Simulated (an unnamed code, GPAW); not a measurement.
Records of electronic-structure calculations.

### CN in line between two Si chains: transmission at several levels

The cell holds 12 atoms: 10 Si, 1 C and 1 N. Cell: a = 9.000 Å, b = 9.000 Å, c = 24.319 Å, α = 90.0°, β = 90.0°, γ = 90.0°. Regions: left lead, 5 atoms (5 Si); channel, 2 atoms (1 C and 1 N); right lead, 5 atoms (5 Si). Vacuum lies along a and b. The structure is stacked along c, and the current runs across the ab planes.

```xyz
12
Lattice="9.0000 0.0000 0.0000 0.0000 9.0000 0.0000 0.0000 0.0000 24.3189" Properties=species:S:1:pos:R:3
Si    4.5000    4.5000    1.1000
Si    4.5000    4.5000    3.3000
Si    4.5000    4.5000    5.5000
Si    4.5000    4.5000    7.7000
Si    4.5000    4.5000    9.9000
C     4.5000    4.5000   11.5815
N     4.5000    4.5000   12.7615
Si    4.5000    4.5000   14.4189
Si    4.5000    4.5000   16.6189
Si    4.5000    4.5000   18.8189
Si    4.5000    4.5000   21.0189
Si    4.5000    4.5000   23.2189
```

```
method                                             : GPAW LCAO, PAW setups; Landauer transmission from Green's functions with principal layers (ASE), zero bias (and 1 further level or step)
program                                            : GPAW 26.7.0
settings of one run                                : DZP basis, PBE, grid spacing 0.18 Å, smearing width 0.1 eV, energies (-2, 2, 0.05) eV, broadening 0.0001 eV, 1×1×3 SCF mesh, 17 k-points along the leads, period 6.6 Å, temperature 300 K, bias (0.1, 0.2, 0.5, 1, 1.5, 2) V
cost                                               : 7 runs, 5 min in all on 2 threads of AMD EPYC 9R45, shared host (the runs of this entry)
notes                                              : The geometry was built from estimated bond lengths and not relaxed, so the numbers describe this model structure. The run had no spin polarisation, so a magnetic state, which chains and small molecules with open shells often have, wasn’t tested. The currents use the zero-bias T(E) throughout, which holds only while the bias is small against the distance to the nearest feature.
conductance                                        : 2.02 G₀
transmission at the Fermi level, mean of the spins : 2.02
thermopower                                        : about 0 (under 1.5 μV/K)
```

In the dzp basis the junction conducts 2.02 G₀ at 300 K, with T = 2.02 a spin at the Fermi level; the sz basis reaches that conductance within 10 %. At the Fermi level the three most open eigenchannels pass 0.97, 0.97 and 0.084.

[Logs are printed without paths, hosts, clocks, repeated set-up lines and the standing remarks that a program may print on its own settings, such as how far it seeks lower states.]

[Hosts, paths, dates, database ids (printed as entryN), source tags and the programs' standing remarks are cut or masked in the printed files.]
